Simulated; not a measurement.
# Simulated STM of Ti2NCl2 MXene, 2 layers, AA, part 3 of 3

What would an STM show on Ti2NCl2 MXene, 2 layers, AA at several biases?

Plane-wave DFT, PBE-D3(BJ), built-in PAW (the session's first sound run).

So far. Step 2 (Relaxing the slab): The lattice constant a goes from 3.029 to 3.199 Å.

## Step 3: Band densities for the images (continued)

Level of this step: plane-wave DFT, PBE-D3(BJ), built-in PAW; Tersoff-Hamann images.

Band density in the ca plane at fractional y = 0.333, with atoms of Ti and Cl within 0.2 Å of it.

Ten steps, logarithmic in the rise over the least value, from '0' (0.00 Å⁻³) to '9' (0.74 Å⁻³), each cell a mean:
```
00000000000000001124665544431122211000011235
00000000000000000246897654421133331000001358
00000000000000000247998654420122332000001469
00000000000000001236887554421133321000001357
00000000000000011124565444432122211000011235
00000000000000111112344333454211000001111123
00000000000000111111233332454310000001121112
00000000000000111112344434443211100000111123
```
Columns run along c (16.0 Å, from fractional 0.09 to 0.61 of the cell), rows up along a (3.2 Å). Atoms in or near the plane, at fractional coordinates: Ti at (0.33, 0.67), Cl at (0.45, 0.67), Ti at (0.60, 0.67).

Band density in the ca plane at fractional y = 0.333, with atoms of Ti and Cl within 0.2 Å of it.

Ten steps, logarithmic in the rise over the least value, from '0' (0.00 Å⁻³) to '9' (0.76 Å⁻³), each cell a mean:
```
00000000000000000001123566544442122321000011
00000000000000000000135798655431123332100001
00000000000000000000136899765431022342100001
00000000000000000000125788655431123332100001
00000000000000000001123466544442122221000011
00000000000000000011112344433454311100000111
00000000000000000012211233332355321000000122
00000000000000000011112344444454211110000111
```
Columns run along c (16.0 Å, from fractional 0.04 to 0.56 of the cell), rows up along a (3.2 Å). Atoms in or near the plane, at fractional coordinates: Ti at (0.33, 0.67), Cl at (0.45, 0.67).

By hand: a state at energy E under a flat barrier decays with κ = 0.512 √(barrier in eV) Å⁻¹. For the window at +0.8 V the mean barrier is 4.28 − (+0.40) = 3.88 eV, so κ = 1.01 Å⁻¹ for states at the zone centre; the fit gives 1.10 Å⁻¹. It is larger, as for states with momentum along the surface, which decay faster.

Over the biases and setpoints the corrugation runs from 0.0088 to 0.29 Å.

## Step 4: Varying the input

A run with a changed input: it repeats the earlier run that gave the images with kpoints.mp_grid.grid from [24, 24, 1] to [6, 6, 1]; its output block differs too.

input.yaml reads:

```yaml
crystal:
  lattice:
    - [3.1990189324, 0.0, 0.0]
    - [-1.5995094662, 2.7704316626, 0.0]
    - [0.0, 0.0, 30.8165524135]
  atoms:
    - { symbol: Cl, position: [0.3333333333, 0.6666666667, 0.2758257928] }
    - { symbol: Ti, position: [0.6666666667, 0.3333333333, 0.3303570962] }
    - { symbol: "N", position: [0.0, 0.0, 0.3632875099] }
    - { symbol: Ti, position: [0.3333333333, 0.6666666667, 0.3962742916] }
    - { symbol: Cl, position: [0.6666666667, 0.3333333333, 0.4505719796] }
    - { symbol: Cl, position: [0.3333333333, 0.6666666667, 0.5494280297] }
    - { symbol: Ti, position: [0.6666666667, 0.3333333333, 0.6037257125] }
    - { symbol: "N", position: [0.0, 0.0, 0.6367124954] }
    - { symbol: Ti, position: [0.3333333333, 0.6666666667, 0.669642905] }
    - { symbol: Cl, position: [0.6666666667, 0.3333333333, 0.7241742072] }
kpoints:
  mp_grid: { grid: [6, 6, 1] }
hamiltonian:
  xc: pbe
  dispersion: d3bj
scf:
  occupations: { method: fermi_dirac, width: 0.05 }
  convergence: { dr2_threshold: 1.0e-09 }
  n_extra_bands: 18
efield:
  axis: 3
  dipole_correction: true
  ramp_position: 0.97
  ramp_width: 0.06
output:
  band_densities: [{ e_range: [-2.0, 0] }, { e_range: [0, 2.0] }]
  write_potential: true
  write_density: true
  volumetric_format: npy
```

On the command line:

```console
> dft run input.yaml --threads 4 --pin off --max-ram 6144MiB --backend cpu --events-out ev --progress --plain --runs-dir out
```

Numbers of over 12 decimals in the logs are rounded to 6 here.

The log of the run:

```text
[...]
Crystal: 10 atoms, lattice volume = 273.117 Å³
Basis set: ecut = 420 eV, 5431 PW (Γ)
Bands: 61, of which v1, the nominal top of the filled ones, is band 43 counted from 1 (42 counted from 0)
Symmetry: 6 space group operations
k-points: 7 of 36 (time reversal used)
[...]
SCF iter   1: F=—  HF=-15104.563248 eV  |F-HF|=—  |Δ(HF+E_count)|=         —  Δρ=5.32e-3  dr2=4.61e-1  ethr=1.77e-3  p=-0.000 e·Å  D=-1.20e-8 V/Å  ΔV_dip=0.00 eV  dr2_dipole=1.65e-5  V_vac-E_F(+/−)=5.47/5.47 eV  ⟨swp⟩=7.3  Hψ=1948  notcnv=0  defer=18
[...]
SCF iter   9: F=-15104.491378 eV  HF=-15104.491378 eV  |F-HF|=2.47e-10  |Δ(HF+E_count)|=   9.20e-9  Δρ=4.20e-7  dr2=4.25e-10  ethr=1.16e-12  p=0.000 e·Å  D=4.23e-8 V/Å  ΔV_dip=-0.00 eV  dr2_dipole=1.79e-14  V_vac-E_F(+/−)=4.19/4.19 eV  ⟨swp⟩=14.6  Hψ=1745  notcnv=0
SCF 1 converged in 9 iterations: F = -15104.491378 eV  dr2 = 4.25e-10
[...]
SCF converged after 9 iterations
Free energy (F): -15104.491378 eV
[...]
Internal energy: -15104.451006 eV  (E = F + TS)
E sigma→0 (E₀):  -15104.471192 eV
Entropy (-TS):   -0.040371 eV (-4.037 meV/atom)
Fermi energy:    4.338474 eV
Dipole field:    D = 0.000000 V/Å  (p = 0.000000 e·Å, saw-weighted, corrected)
Work function:   Φ+ = 4.1943 eV   Φ− = 4.1943 eV
[...]
--- Band table (eV; the first three rows and the last of 7) ---
  k-point 0: bands = [... 39 lower, 1.3430, 3.5320, 3.5320, 3.5332, 3.5332, 4.6840, 4.7030, 5.4878, ... 14 higher]
  k-point 1: bands = [... 39 lower, 0.9048, 3.1338, 3.1572, 3.9946, 4.0006, 4.6786, 4.7213, 5.2357, ... 14 higher]
  k-point 2: bands = [... 39 lower, 0.4255, 2.3603, 2.4094, 4.8223, 4.8327, 4.8734, 4.9730, 5.7005, ... 14 higher]
  k-point 6: bands = [... 39 lower, -0.2618, 4.2180, 4.2180, 4.2260, 4.2322, 4.2322, 4.3080, 6.0631, ... 14 higher]
--- Band densities, each state counted as filled ---
  window                                       electrons  max residual (eV)  cut levels
  e_range: [-2, 0]                              5.555556             4.2e-6           0
  e_range: [0, 2]                              17.666667             4.2e-4           0
```

It took 4 s on 4 threads of Arm Neoverse V2, shared host; peak memory 0.69 GiB.

```csv
quantity,this run,earlier run,difference
"work function, upper face (eV)",4.194,4.282,-0.088
decay constant at -2 V (Å⁻¹),1.379,1.359,0.019
"corrugation at -2 V, setpoint from 3 Å (Å)",0.3158,0.2771,0.039
decay constant at +2 V (Å⁻¹),1.056,1.047,0.0081
"corrugation at +2 V, setpoint from 3 Å (Å)",0.07622,0.07682,-6.1e-4
```

What moves beyond 0.01 in its unit (for the dipole 0.5 % and 5e-5 e·Å, for corrugations under 0.1 Å a tenth of their size): work function, upper face (-0.0879 eV), corrugation at -2 V, setpoint from 3 Å (+0.0387 Å) and decay constant at -2 V (+0.0194 Å⁻¹).

The change shows in the results, which are not taken further.

## Step 5: Varying the input

Another changed input: it repeats the earlier run that gave the images with efield.dipole_correction from true to false and efield.amplitude to 0.05; its output block differs too.

Changes to input.yaml since step 4:

```diff
@@ -17,3 +17,3 @@
 kpoints:
-  mp_grid: { grid: [6, 6, 1] }
+  mp_grid: { grid: [24, 24, 1] }
 hamiltonian:
@@ -27,5 +27,6 @@
   axis: 3
-  dipole_correction: true
+  dipole_correction: false
   ramp_position: 0.97
   ramp_width: 0.06
+  amplitude: 0.05
 output:
```

The log of the run:

```text
[...]
Crystal: 10 atoms, lattice volume = 273.117 Å³
Basis set: ecut = 420 eV, 5431 PW (Γ)
Bands: 61, of which v1, the nominal top of the filled ones, is band 43 counted from 1 (42 counted from 0)
Symmetry: 6 space group operations
k-points: 61 of 576 (time reversal used)
[...]
SCF iter   1: F=—  HF=-15104.715292 eV  |F-HF|=—  |Δ(HF+E_count)|=         —  Δρ=9.86e-3  dr2=6.03e0  ethr=1.77e-3  p=-0.000 e·Å  V_vac-E_F(+/−)=6.21/4.80 eV  ⟨swp⟩=7.5  Hψ=17305  notcnv=0  defer=177
[...]
SCF iter  10: F=-15104.572293 eV  HF=-15104.572293 eV  |F-HF|=4.29e-10  |Δ(HF+E_count)|=  3.09e-11  Δρ=2.97e-7  dr2=1.90e-10  ethr=1.16e-12  p=0.073 e·Å  V_vac-E_F(+/−)=4.89/3.60 eV  ⟨swp⟩=14.4  Hψ=14021  notcnv=0
SCF 1 converged in 10 iterations: F = -15104.572293 eV  dr2 = 1.90e-10
[...]
SCF converged after 10 iterations
Free energy (F): -15104.572293 eV
[...]
Internal energy: -15104.546024 eV  (E = F + TS)
E sigma→0 (E₀):  -15104.559159 eV
Entropy (-TS):   -0.026268 eV (-2.627 meV/atom)
Fermi energy:    4.257010 eV
Dipole field:    D = 0.048627 V/Å  (p = 0.073394 e·Å, saw-weighted)
Work function:   not extracted (applied field tilts the vacuum); planar V_es + V_field profile in the machine report
[...]
--- Band table (eV; the first three rows and the last of 61) ---
  k-point 0: bands = [... 39 lower, 1.3440, 3.5112, 3.5112, 3.5148, 3.5148, 4.6669, 4.6869, 5.4696, ... 14 higher]
  k-point 1: bands = [... 39 lower, 1.3061, 3.4936, 3.4977, 3.5475, 3.5516, 4.6665, 4.6882, 5.4157, ... 14 higher]
  k-point 2: bands = [... 39 lower, 1.2033, 3.4290, 3.4346, 3.6483, 3.6533, 4.6657, 4.6920, 5.3209, ... 14 higher]
  k-point 60: bands = [... 39 lower, -0.2792, 4.1979, 4.1997, 4.2090, 4.2130, 4.2150, 4.2911, 6.0477, ... 14 higher]
--- Band densities, each state counted as filled ---
  window                                       electrons  max residual (eV)  cut levels
  e_range: [-2, 0]                              5.694444             4.0e-6           0
  e_range: [0, 2]                              17.465278             4.7e-4           0
```

It took 35 s on 4 threads; peak memory 1.4 GiB; 2.3 min of CPU time.

```
                                  quantity  this run  earlier run  difference
             dipole along the normal (e·Å)   0.07339     -2.64e-7       0.073
              decay constant at -2 V (Å⁻¹)     1.397        1.359       0.038
corrugation at -2 V, setpoint from 3 Å (Å)    0.2772       0.2771      1.2e-4
              decay constant at +2 V (Å⁻¹)     1.097        1.047       0.050
corrugation at +2 V, setpoint from 3 Å (Å)   0.07786      0.07682      0.0010
```

The applied field differs between the two, so the dipoles differ in any case.

With the dipole correction off, the periodic images add a field of their own to the typed one.

Besides the dipole, what moves beyond 0.01 in its unit (for the dipole 0.5 % and 5e-5 e·Å, for corrugations under 0.1 Å a tenth of their size): decay constant at +2 V (+0.0496 Å⁻¹) and decay constant at -2 V (+0.0376 Å⁻¹).

These numbers are not those of the isolated slab.

## Step 6: Outcome

```yaml
work_function: 4.28 eV
filled_states_sample_bias_minus_0p8_v_setpoint_the_mean_density_at_3_a: corrugation 0.27 Å, highest over Cl
filled_states_sample_bias_minus_0p8_v_setpoint_the_mean_density_at_4p5_a: corrugation 0.083 Å, highest 1.9 Å off the nearest upper atom (Cl)
filled_states_sample_bias_minus_2_v_setpoint_the_mean_density_at_3_a: corrugation 0.28 Å, highest over Cl
filled_states_sample_bias_minus_2_v_setpoint_the_mean_density_at_4p5_a: corrugation 0.084 Å, highest over Cl
filled_states_sample_bias_minus_3_v_setpoint_the_mean_density_at_3_a: corrugation 0.29 Å, highest over Cl
filled_states_sample_bias_minus_3_v_setpoint_the_mean_density_at_4p5_a: corrugation 0.090 Å, highest over Cl
empty_states_sample_bias_plus_0p8_v_setpoint_the_mean_density_at_3_a: corrugation 0.10 Å, highest over Cl
empty_states_sample_bias_plus_0p8_v_setpoint_the_mean_density_at_4p5_a: corrugation 0.013 Å, highest over Cl
empty_states_sample_bias_plus_2_v_setpoint_the_mean_density_at_3_a: corrugation 0.077 Å, highest over Cl
empty_states_sample_bias_plus_2_v_setpoint_the_mean_density_at_4p5_a: corrugation 0.0088 Å, too flat to name a site
empty_states_sample_bias_plus_3_v_setpoint_the_mean_density_at_3_a: corrugation 0.13 Å, highest over Cl
empty_states_sample_bias_plus_3_v_setpoint_the_mean_density_at_4p5_a: corrugation 0.045 Å, highest over Cl
```

What this shows: The bright spots lie over Cl or, by bias and height, over a site between the upper atoms in the filled states and over Cl in the empty states, with corrugations from 0.0088 to 0.29 Å. Between 3 and 5 Å the density falls as exp(−2κz) with κ from 1.00 to 1.36 Å⁻¹, so the current drops by a factor of 7.3 to 15 per ångström. The Tersoff-Hamann model takes an s-wave tip and leaves out forces between tip and sample. The first relaxation ran with spin and lost its moment, and the later runs have none; other magnetic states were not tried. The MXene's terminations sit over the metal atoms of its far layer; the site over carbon or nitrogen, which some compounds prefer, was not run.

[Logs are printed without paths, hosts, clocks, repeated set-up lines and the standing remarks that a program may print on its own settings, such as how far it seeks lower states.]

[Hosts, paths, dates, database ids (printed as entryN), source tags and the programs' standing remarks are cut or masked in the printed files.]
